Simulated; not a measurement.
**What do other settings change for Σ13 (111) twist boundary in Li2S (234 atoms)?**

The cell holds 234 atoms: 78 S and 156 Li. Cell: a = 14.558 Å, b = 14.558 Å, c = 21.360 Å, α = 90.0°, β = 90.0°, γ = 120.0°. It derives from Li2S (antifluorite-type). Antifluorite-type Li2S (a = 5.71 Å); two grains turned against each other by 27.80 deg about [111]; 1 x 1 coincidence cells, 1 lattice periods a grain, two boundaries a cell, upper grain shifted by [0, 0] of the boundary cell and opened by 0.79 Å, no atom removed; not relaxed, displaced by a Gaussian of 0.02 Å. Regions: lower grain, 117 atoms (39 S and 78 Li); upper grain, 117 atoms (39 S and 78 Li).

Geometry: as built.

Reference run: Kohn-Sham DFT, PBE, PAW (set soft_2), plane waves, cutoff 420 eV, k-mesh 3×3×2, fermi-dirac smearing of 0.025 eV.

```
r.m.s. force component                           : 0.9387 eV/Å
pressure                                         : 0.2275 GPa
gap (highest filled to lowest empty level) : 1.905 eV
SCF cycles                                       : 8
time                                             : 35 s on 1 × NVIDIA H100 80GB HBM3 with 5 threads of AMD EPYC 7R13 (Zen 3), shared host
```

**Question.** The cell is repeated and solved at Γ. How do error, time and memory go?
- plane waves, 234 atoms (1×1×1)
- support functions, 234 atoms (1×1×1)
- plane waves, 936 atoms (2×2×1)
- support functions, 936 atoms (2×2×1)
- support functions, 4212 atoms (3×3×2)

Differences are against the typed cell on a 3×3×2 mesh, which samples like Γ on 4212 atoms (r.m.s. force component 0.939 eV/Å, gap 1.91 eV). Every repeated cell is solved at Γ, and forces are averaged over the copies of each atom. Hardware: 1 × NVIDIA H100 80GB HBM3 with 5 threads of AMD EPYC 7R13 (Zen 3), shared host.

```csv
atoms,repeats,basis,"Δ force, r.m.s. (meV/Å)",Δ energy (meV/atom),less plane waves of the same size (meV/atom),gap (eV),spread among copies (meV/Å),SCF cycles,time,host memory (GiB),planned on the GPU (GiB)
234,1×1×1,plane waves,0.84,0.293,-,-,-,8,3.2 s,1.4,9.8
234,1×1×1,support functions,1.02,0.0922,-0.20,1.90,-,18,5.8 s,1.4,5.6
936,2×2×1,plane waves,0.099,0.0216,-,-,0,8,27 s,3.3,68
936,2×2×1,support functions,0.585,-0.179,-0.20,1.91,0.003,18,20 s,3.4,17
4212,3×3×2,support functions,0.555,-0.201,-,1.91,0.003,21,2.8 min,12,63
```

Repeating the cell at Γ samples more k-points: in plane waves the energy difference from the dense mesh goes from 0.293 meV/atom at 234 atoms to 0.0216 at 936, and the force difference from 0.84 to 0.099 meV/Å. With plane waves, the time grows as the 1.5 power of the atom count between the two largest sizes, 234 and 936 atoms. The smaller run is short enough for fixed overheads to flatten this slope. With support functions, the time grows as the 1.4 power of the atom count between the two largest sizes, 936 and 4212 atoms. At equal size the support functions lie 0.20 meV/atom below plane waves, likely because their grid holds more waves than 420 eV; no run tests this. Support functions take 1.8 times the time of plane waves at 234 atoms and 0.74 times at 936, so the crossover lies within the series. Each time is a single run, so ratios and crossover are rough. The bases also began from different starting densities. At the largest size the support functions' forces differ from the reference by 0.059 % of the r.m.s. force, where they sample the same k-points.

[Logs are printed without paths, hosts, clocks, repeated set-up lines and the standing remarks that a program may print on its own settings, such as how far it seeks lower states.]

[Hosts, paths, dates, database ids (printed as entryN), source tags and the programs' standing remarks are cut or masked in the printed files.]
